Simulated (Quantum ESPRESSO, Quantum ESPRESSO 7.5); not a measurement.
# BaF2, fluorite type, strained in the (001) plane: a series in biaxial strain in the plane

What law, if any, do the results for BaF2, fluorite type, strained in the (001) plane follow against biaxial strain in the plane?

Calculated with Quantum ESPRESSO 7.5; plane-wave DFT, PBE, PseudoDojo norm-conserving pseudopotentials.

## (1) Set-up

Symmetry: Fm-3m, No. 225, cubic system. Conventional cell: a = 6.280 Å, b = 6.280 Å, c = 6.280 Å, α = 90.00°, β = 90.00°, γ = 90.00°. Nearest to Ba lie 8 F at 2.72 Å. Nearest to F lie 4 Ba at 2.72 Å. Farther neighbours and most contacts between anions are not listed.

Set-up: The cubic cell is relaxed first; each member is held at its strain in the plane while the axis along [001] relaxes. pwcond (ikind = 0) gives the complex bands along [001] at three points across. Fixed occupations.

Members -2, -1, 0, 1 and 2 took the same steps and show in the table alone.

## (2) Variable-cell relaxation of the reference

The bulk crystal is relaxed in cell and atoms; the members are built on its lattice constants.

ref.vc.in reads:

```
&control
  prefix = 'ref.vc'
  outdir = './out'
  pseudo_dir = './pseudo'
  nstep = 40
  forc_conv_thr = 0.001
  calculation = 'vc-relax'
/
&system
  ibrav = 0
  nat = 6
  ntyp = 2
  ecutwfc = 90
  ecutrho = 360
  occupations = 'fixed'
/
&electrons
  conv_thr = 1e-10
  mixing_beta = 0.6
  electron_maxstep = 120
/
&ions
/
&cell
  press_conv_thr = 0.2
/
ATOMIC_SPECIES
  Ba  137.3270  Ba.dojo-sr-pbe-0.4.1-standard.upf
  F   18.9984  F.dojo-sr-pbe-0.4.1-standard.upf
CELL_PARAMETERS angstrom
  4.44063058585152 0.00000000000000 0.00000000000000
  0.00000000000000 4.44063058585152 0.00000000000000
  0.00000000000000 0.00000000000000 6.28000000000000
ATOMIC_POSITIONS crystal
  Ba  0.000000000000 0.000000000000 0.000000000000
  F   0.500000000000 0.000000000000 0.250000000000
  F   0.000000000000 0.500000000000 0.250000000000
  Ba  0.500000000000 0.500000000000 0.500000000000
  F   0.500000000000 0.000000000000 0.750000000000
  F   0.000000000000 0.500000000000 0.750000000000
K_POINTS automatic
  6 6 4 0 0 0
```

The run is started by

```bash
$ OMP_NUM_THREADS=1 mpirun -n 4 pw.x -nk 4 -in ref.vc.in > ref.vc.out
```

Log:

```text
Program PWSCF v.7.5 starts
[citation notice left out]

     Parallel version (MPI & OpenMP), running on       4 processor cores
     Number of MPI processes:                 4
     Threads/MPI process:                     1

     MPI processes distributed on     1 nodes
[...]
Current dimensions of program PWSCF are:
     Max number of different atomic species (ntypx) = 10
     Max number of k-points (npk) =  40000
     Max angular momentum in pseudopotentials (lmaxx) =  4
     Found identity + ( -0.5000 -0.5000 -0.5000) symmetry
     This is a supercell, fractional translations are disabled
     Message from routine setup:
     using ibrav=0 with symmetry is DISCOURAGED, use correct ibrav instead

     K-points division:     npool     =       4
     Subspace diagonalization in iterative solution of the eigenvalue problem:
     a serial algorithm will be used

     G-vector sticks info
     --------------------
     sticks:   dense  smooth     PW     G-vecs:    dense   smooth      PW
     Sum        2025    2025    577                96463    96463   14455

     Using Slab Decomposition

     bravais-lattice index     =            0
     lattice parameter (alat)  =       8.3916  a.u.
     unit-cell volume          =     835.6906 (a.u.)^3
     number of atoms/cell      =            6
     number of atomic types    =            2
     number of electrons       =        48.00
     number of Kohn-Sham states=           24
     kinetic-energy cutoff     =      90.0000  Ry
     charge density cutoff     =     360.0000  Ry
     scf convergence threshold =      1.0E-10
     mixing beta               =       0.6000
     number of iterations used =            8  plain     mixing
     energy convergence thresh.=      1.0E-04
     force convergence thresh. =      1.0E-03
     press convergence thresh. =      2.0E-01
     Exchange-correlation= PBE
                           (   1   4   3   4   0   0   0)
     nstep                     =           40

     celldm(1)=   8.391576  celldm(2)=   0.000000  celldm(3)=   0.000000
     celldm(4)=   0.000000  celldm(5)=   0.000000  celldm(6)=   0.000000

     crystal axes: (cart. coord. in units of alat)
               a(1) = (   1.000000   0.000000   0.000000 )
               a(2) = (   0.000000   1.000000   0.000000 )
               a(3) = (   0.000000   0.000000   1.414214 )

     reciprocal axes: (cart. coord. in units 2 pi/alat)
               b(1) = (  1.000000  0.000000  0.000000 )
               b(2) = (  0.000000  1.000000  0.000000 )
               b(3) = (  0.000000  0.000000  0.707107 )

     PseudoPot. # 1 for Ba read from file:
     ./pseudo/Ba.dojo-sr-pbe-0.4.1-standard.upf
     Pseudo is Norm-conserving + core correction, Zval = 10.0
     Generated using ONCVPSP code by D. R. Hamann
     Using radial grid of 1958 points,  6 beta functions with:
                l(1) =   0
                l(2) =   0
                l(3) =   1
                l(4) =   1
                l(5) =   2
                l(6) =   2

     PseudoPot. # 2 for F  read from file:
     ./pseudo/F.dojo-sr-pbe-0.4.1-standard.upf
     Pseudo is Norm-conserving + core correction, Zval =  7.0
     Generated using ONCVPSP code by D. R. Hamann
     Using radial grid of  832 points,  5 beta functions with:
                l(1) =   0
                l(2) =   0
                l(3) =   1
                l(4) =   1
                l(5) =   2

     atomic species   valence    mass     pseudopotential
     Ba               10.00   137.32700     Ba( 1.00)
     F                 7.00    18.99840     F ( 1.00)

     16 Sym. Ops., with inversion, found

   Cartesian axes

     site n.     atom                  positions (alat units)
         1        Ba     tau(   1) = (   0.0000000   0.0000000   0.0000000  )
         2        F      tau(   2) = (   0.5000000   0.0000000   0.3535534  )
         3        F      tau(   3) = (   0.0000000   0.5000000   0.3535534  )
         4        Ba     tau(   4) = (   0.5000000   0.5000000   0.7071068  )
         5        F      tau(   5) = (   0.5000000   0.0000000   1.0606602  )
         6        F      tau(   6) = (   0.0000000   0.5000000   1.0606602  )

     number of k points=    30
                       cart. coord. in units 2pi/alat
        k(    1) = (   0.0000000   0.0000000   0.0000000), wk =   0.0138889
        k(    2) = (   0.0000000   0.0000000   0.1767767), wk =   0.0277778
        k(    3) = (   0.0000000   0.0000000  -0.3535534), wk =   0.0138889
        k(    4) = (   0.0000000   0.1666667   0.0000000), wk =   0.0555556
        k(    5) = (   0.0000000   0.1666667   0.1767767), wk =   0.1111111
        k(    6) = (   0.0000000   0.1666667  -0.3535534), wk =   0.0555556
        k(    7) = (   0.0000000   0.3333333   0.0000000), wk =   0.0555556
        k(    8) = (   0.0000000   0.3333333   0.1767767), wk =   0.1111111
        k(    9) = (   0.0000000   0.3333333  -0.3535534), wk =   0.0555556
        k(   10) = (   0.0000000  -0.5000000   0.0000000), wk =   0.0277778
[...]
k(   30) = (  -0.5000000  -0.5000000  -0.3535534), wk =   0.0138889

     Dense  grid:    96463 G-vectors     FFT dimensions: (  54,  54,  72)

     Estimated max dynamical RAM per process >     137.24 MB

     Estimated total dynamical RAM >     478.31 MB

     Initial potential from superposition of free atoms

     starting charge      47.9669, renormalised to      48.0000
     Starting wfcs are   26 randomized atomic wfcs

     total cpu time spent up to now is        2.2 secs

     per-process dynamical memory:   101.7 Mb

     Self-consistent Calculation

     iteration #  1     ecut=    90.00 Ry     beta= 0.60
     Davidson diagonalization with overlap
     ethr =  1.00E-02,  avg # of iterations =  2.0

     total cpu time spent up to now is        5.8 secs

     total energy              =    -310.20011433 Ry
     estimated scf accuracy    <       0.97064633 Ry

     iteration #  2     ecut=    90.00 Ry     beta= 0.60
[...]
total energy              =    -310.51999994 Ry
     estimated scf accuracy    <       0.60995106 Ry

     iteration #  3     ecut=    90.00 Ry     beta= 0.60
[...]
total energy              =    -310.62705838 Ry
     estimated scf accuracy    <       0.00988261 Ry

     iteration #  4     ecut=    90.00 Ry     beta= 0.60
[...]
total energy              =    -310.62969380 Ry
     estimated scf accuracy    <       0.00850932 Ry

     iteration #  5     ecut=    90.00 Ry     beta= 0.60
[...]
per-process dynamical memory:   134.5 Mb

     Self-consistent Calculation

     iteration #  1     ecut=    90.00 Ry     beta= 0.60
     Davidson diagonalization with overlap
     ethr =  1.00E-06,  avg # of iterations =  3.0

     Threshold (ethr) on eigenvalues was too large:
     Diagonalizing with lowered threshold

     Davidson diagonalization with overlap
     ethr =  4.32E-09,  avg # of iterations =  3.2

     total cpu time spent up to now is      101.7 secs

     total energy              =    -310.63110963 Ry
     estimated scf accuracy    <       0.00000333 Ry

[...]
iteration #  9     ecut=    90.00 Ry     beta= 0.60
[...]
End of self-consistent calculation

[...]
highest occupied level (ev):     2.9178

!    total energy              =    -310.63111107 Ry
     estimated scf accuracy    <          3.1E-15 Ry

     The total energy is the sum of the following terms:
     one-electron contribution =    -115.15590535 Ry
     hartree contribution      =      85.15595533 Ry
     xc contribution           =     -71.36011449 Ry
     ewald contribution        =    -209.27104656 Ry

     convergence has been achieved in   9 iterations

     Forces acting on atoms (cartesian axes, Ry/au):

     atom    1 type  1   force =     0.00000000    0.00000000    0.00000000
     atom    2 type  2   force =     0.00000000    0.00000000    0.00000000
     atom    3 type  2   force =     0.00000000    0.00000000    0.00000000
     atom    4 type  1   force =     0.00000000    0.00000000    0.00000000
     atom    5 type  2   force =     0.00000000    0.00000000   -0.00000000
     atom    6 type  2   force =     0.00000000    0.00000000   -0.00000000

     Total force =     0.000000     Total SCF correction =     0.000000

     Computing stress (Cartesian axis) and pressure

          total   stress  (Ry/bohr**3)                   (kbar)     P=       -1.67
  -0.00001135   0.00000000   0.00000000           -1.67        0.00        0.00
   0.00000000  -0.00001135   0.00000000            0.00       -1.67        0.00
   0.00000000   0.00000000  -0.00001135            0.00        0.00       -1.67

     Energy error            =      5.7E-05 Ry
     Gradient error          =      1.6E-09 Ry/Bohr
     Cell gradient error     =      1.7E+00 kbar

     number of scf cycles    =   3
     number of bfgs steps    =   2

     enthalpy           old  =    -310.6310536088 Ry
     enthalpy           new  =    -310.6311110733 Ry

     CASE: enthalpy          _new < enthalpy          _old

     new trust radius        =       0.0060846623 bohr
     new conv_thr            =            1.0E-12 Ry

     new unit-cell volume =    827.78197 a.u.^3 (   122.66463 Ang^3 )
     density =      4.74680 g/cm^3

CELL_PARAMETERS (angstrom)
   4.426578011   0.000000000   0.000000000
   0.000000000   4.426578011   0.000000000
   0.000000000   0.000000000   6.260126579

ATOMIC_POSITIONS (crystal)
Ba               0.0000000000        0.0000000000        0.0000000000
F                0.5000000000        0.0000000000        0.2499999994
F                0.0000000000        0.5000000000        0.2499999994
Ba               0.5000000000        0.5000000000        0.5000000000
F                0.5000000000        0.0000000000        0.7500000006
F                0.0000000000        0.5000000000        0.7500000006

[...]
NEW-OLD atomic charge density approx. for the potential
     New effective cutoffs (rho, wfc):  362.21   90.57

     total cpu time spent up to now is      136.3 secs

     per-process dynamical memory:   134.5 Mb

[...]
!    total energy              =    -310.63112589 Ry
[...]
Total force =     0.000000     Total SCF correction =     0.000000
[...]
Self-consistent Calculation

     iteration #  1     ecut=    90.00 Ry     beta= 0.60
     Davidson diagonalization with overlap
     ethr =  1.00E-06,  avg # of iterations =  7.8

     total cpu time spent up to now is      191.8 secs

     total energy              =    -310.32131666 Ry
     estimated scf accuracy    <       0.82883210 Ry

[...]
iteration # 15     ecut=    90.00 Ry     beta= 0.60
[...]
End of self-consistent calculation

          k = 0.0000 0.0000 0.0000 ( 11923 PWs)   bands (ev):

   -20.1912 -19.9541 -16.1652 -15.9882 -15.8767 -15.8608  -5.3999  -5.3999
    -5.0532  -5.0532  -5.0532  -4.9166   1.5166   1.5559   1.5559   1.5559
     2.6050   2.6050   2.6317   2.6317   2.8346   2.8774   2.8774   2.8774

          k = 0.0000 0.0000 0.1773 ( 11916 PWs)   bands (ev):

   -20.1586 -19.9911 -16.1184 -15.9721 -15.9034 -15.8933  -5.3521  -5.3521
    -5.1073  -5.1073  -5.0354  -4.9389   1.6595   1.6595   1.6871   1.7202
     2.2877   2.2877   2.6188   2.6402   2.8362   2.8362   2.8964   2.8964

          k = 0.0000 0.0000-0.3547 ( 11964 PWs)   bands (ev):

   -20.0769 -20.0769 -16.0089 -16.0089 -15.9330 -15.9330  -5.2328  -5.2328
    -5.2328  -5.2328  -4.9894  -4.9894   1.9332   1.9332   1.9332   1.9332
     2.1319   2.1319   2.1445   2.1445   2.9116   2.9116   2.9116   2.9116

          k = 0.0000 0.1672 0.0000 ( 11917 PWs)   bands (ev):

   -20.1623 -19.9552 -16.1424 -16.0104 -15.8977 -15.8922  -5.3728  -5.3694
    -5.0983  -5.0730  -5.0683  -4.9765   1.6233   1.6249   1.6450   1.7225
     2.5113   2.5548   2.5986   2.7123   2.7340   2.8116   2.8296   2.8964

          k = 0.0000 0.1672 0.1773 ( 11954 PWs)   bands (ev):

   -20.1335 -19.9871 -16.1064 -15.9920 -15.9376 -15.9043  -5.3296  -5.3274
    -5.1179  -5.1145  -5.0827  -4.9970   1.6977   1.7059   1.7800   1.9004
     2.2559   2.2838   2.6275   2.6334   2.8000   2.8262   2.8271   2.8546

          k = 0.0000 0.1672-0.3547 ( 11968 PWs)   bands (ev):

   -20.0618 -20.0618 -16.0216 -16.0216 -15.9474 -15.9474  -5.2243  -5.2243
    -5.2231  -5.2231  -5.0425  -5.0425   1.9347   1.9347   1.9358   1.9358
     2.1936   2.1936   2.2628   2.2628   2.8574   2.8574   2.8776   2.8776

[...]
highest occupied level (ev):     2.9461

!    total energy              =    -310.63112405 Ry
     estimated scf accuracy    <          2.6E-13 Ry

     The total energy is the sum of the following terms:
     one-electron contribution =    -114.81475816 Ry
     hartree contribution      =      85.04208745 Ry
     xc contribution           =     -71.36623733 Ry
     ewald contribution        =    -209.49221601 Ry

     convergence has been achieved in  15 iterations

     Forces acting on atoms (cartesian axes, Ry/au):

     atom    1 type  1   force =     0.00000000    0.00000000    0.00000000
     atom    2 type  2   force =     0.00000000    0.00000000    0.00000000
     atom    3 type  2   force =     0.00000000    0.00000000    0.00000000
     atom    4 type  1   force =     0.00000000    0.00000000    0.00000000
     atom    5 type  2   force =     0.00000000    0.00000000   -0.00000000
     atom    6 type  2   force =     0.00000000    0.00000000   -0.00000000

     Total force =     0.000000     Total SCF correction =     0.000000
     SCF correction compared to forces is large: reduce conv_thr to get better values

     Computing stress (Cartesian axis) and pressure

          total   stress  (Ry/bohr**3)                   (kbar)     P=        0.02
   0.00000016   0.00000000   0.00000000            0.02        0.00        0.00
   0.00000000   0.00000016   0.00000000            0.00        0.02        0.00
   0.00000000   0.00000000   0.00000016            0.00        0.00        0.02

[...]
=------------------------------------------------------------------------------=
   JOB DONE.
=------------------------------------------------------------------------------=
```

Elapsed: 4.2 min, on 4 MPI ranks of Arm Neoverse V1, shared host; peak memory 0.65 GiB.

Step by step:

| step | energy less that of the first step (eV) | largest force (eV/Å) | volume (Å³) |
| --- | --- | --- | --- |
| 1 | 0.0000 | 0.0000 | 123.84 |
| 2 | -0.0008 | 0.0000 | 123.52 |
| 3 | -0.0016 | 0.0000 | 123.05 |
| 4 | -0.0018 | 0.0000 | 122.66 |
| 5 | -0.0018 | 0.0000 | 122.66 |

| conventional cell, symmetrised | before | after | change |
| --- | --- | --- | --- |
| a (Å) | 6.280 | 6.260 | -0.3 % |
| b (Å) | 6.280 | 6.260 | -0.3 % |
| c (Å) | 6.280 | 6.260 | -0.3 % |
| volume (Å³/atom) | 20.64 | 20.44 | -0.9 % |

Final coordinates:

```xyz
6
Lattice="4.4266 0.0000 0.0000 0.0000 4.4266 0.0000 0.0000 0.0000 6.2601" Properties=species:S:1:pos:R:3 pbc="T T T"
Ba    0.0000    0.0000    0.0000
F     2.2133    0.0000    1.5650
F     0.0000    2.2133    1.5650
Ba    2.2133    2.2133    3.1301
F     2.2133    0.0000    4.6951
F     0.0000    2.2133    4.6951
```

 The last row is no step: it is a fresh SCF in the final cell with a new plane-wave basis, +0 meV from the row before.

This step gave:

| Quantity | Value |
| --- | --- |
| free energy | -4226.3517 eV |
| valence top, on the run's zero | 2.946 eV |

[end of part 1 of 6]

[Logs are printed without paths, hosts, clocks, repeated set-up lines and the standing remarks that a program may print on its own settings, such as how far it seeks lower states.]

[Hosts, paths, dates, database ids (printed as entryN), source tags and the programs' standing remarks are cut or masked in the printed files.]

[Maps of the electrostatic potential energy from the unnamed code leave out the sawtooth potential of an applied field or a dipole correction, so their vacuum need not be flat; planar profiles and work functions include it.]
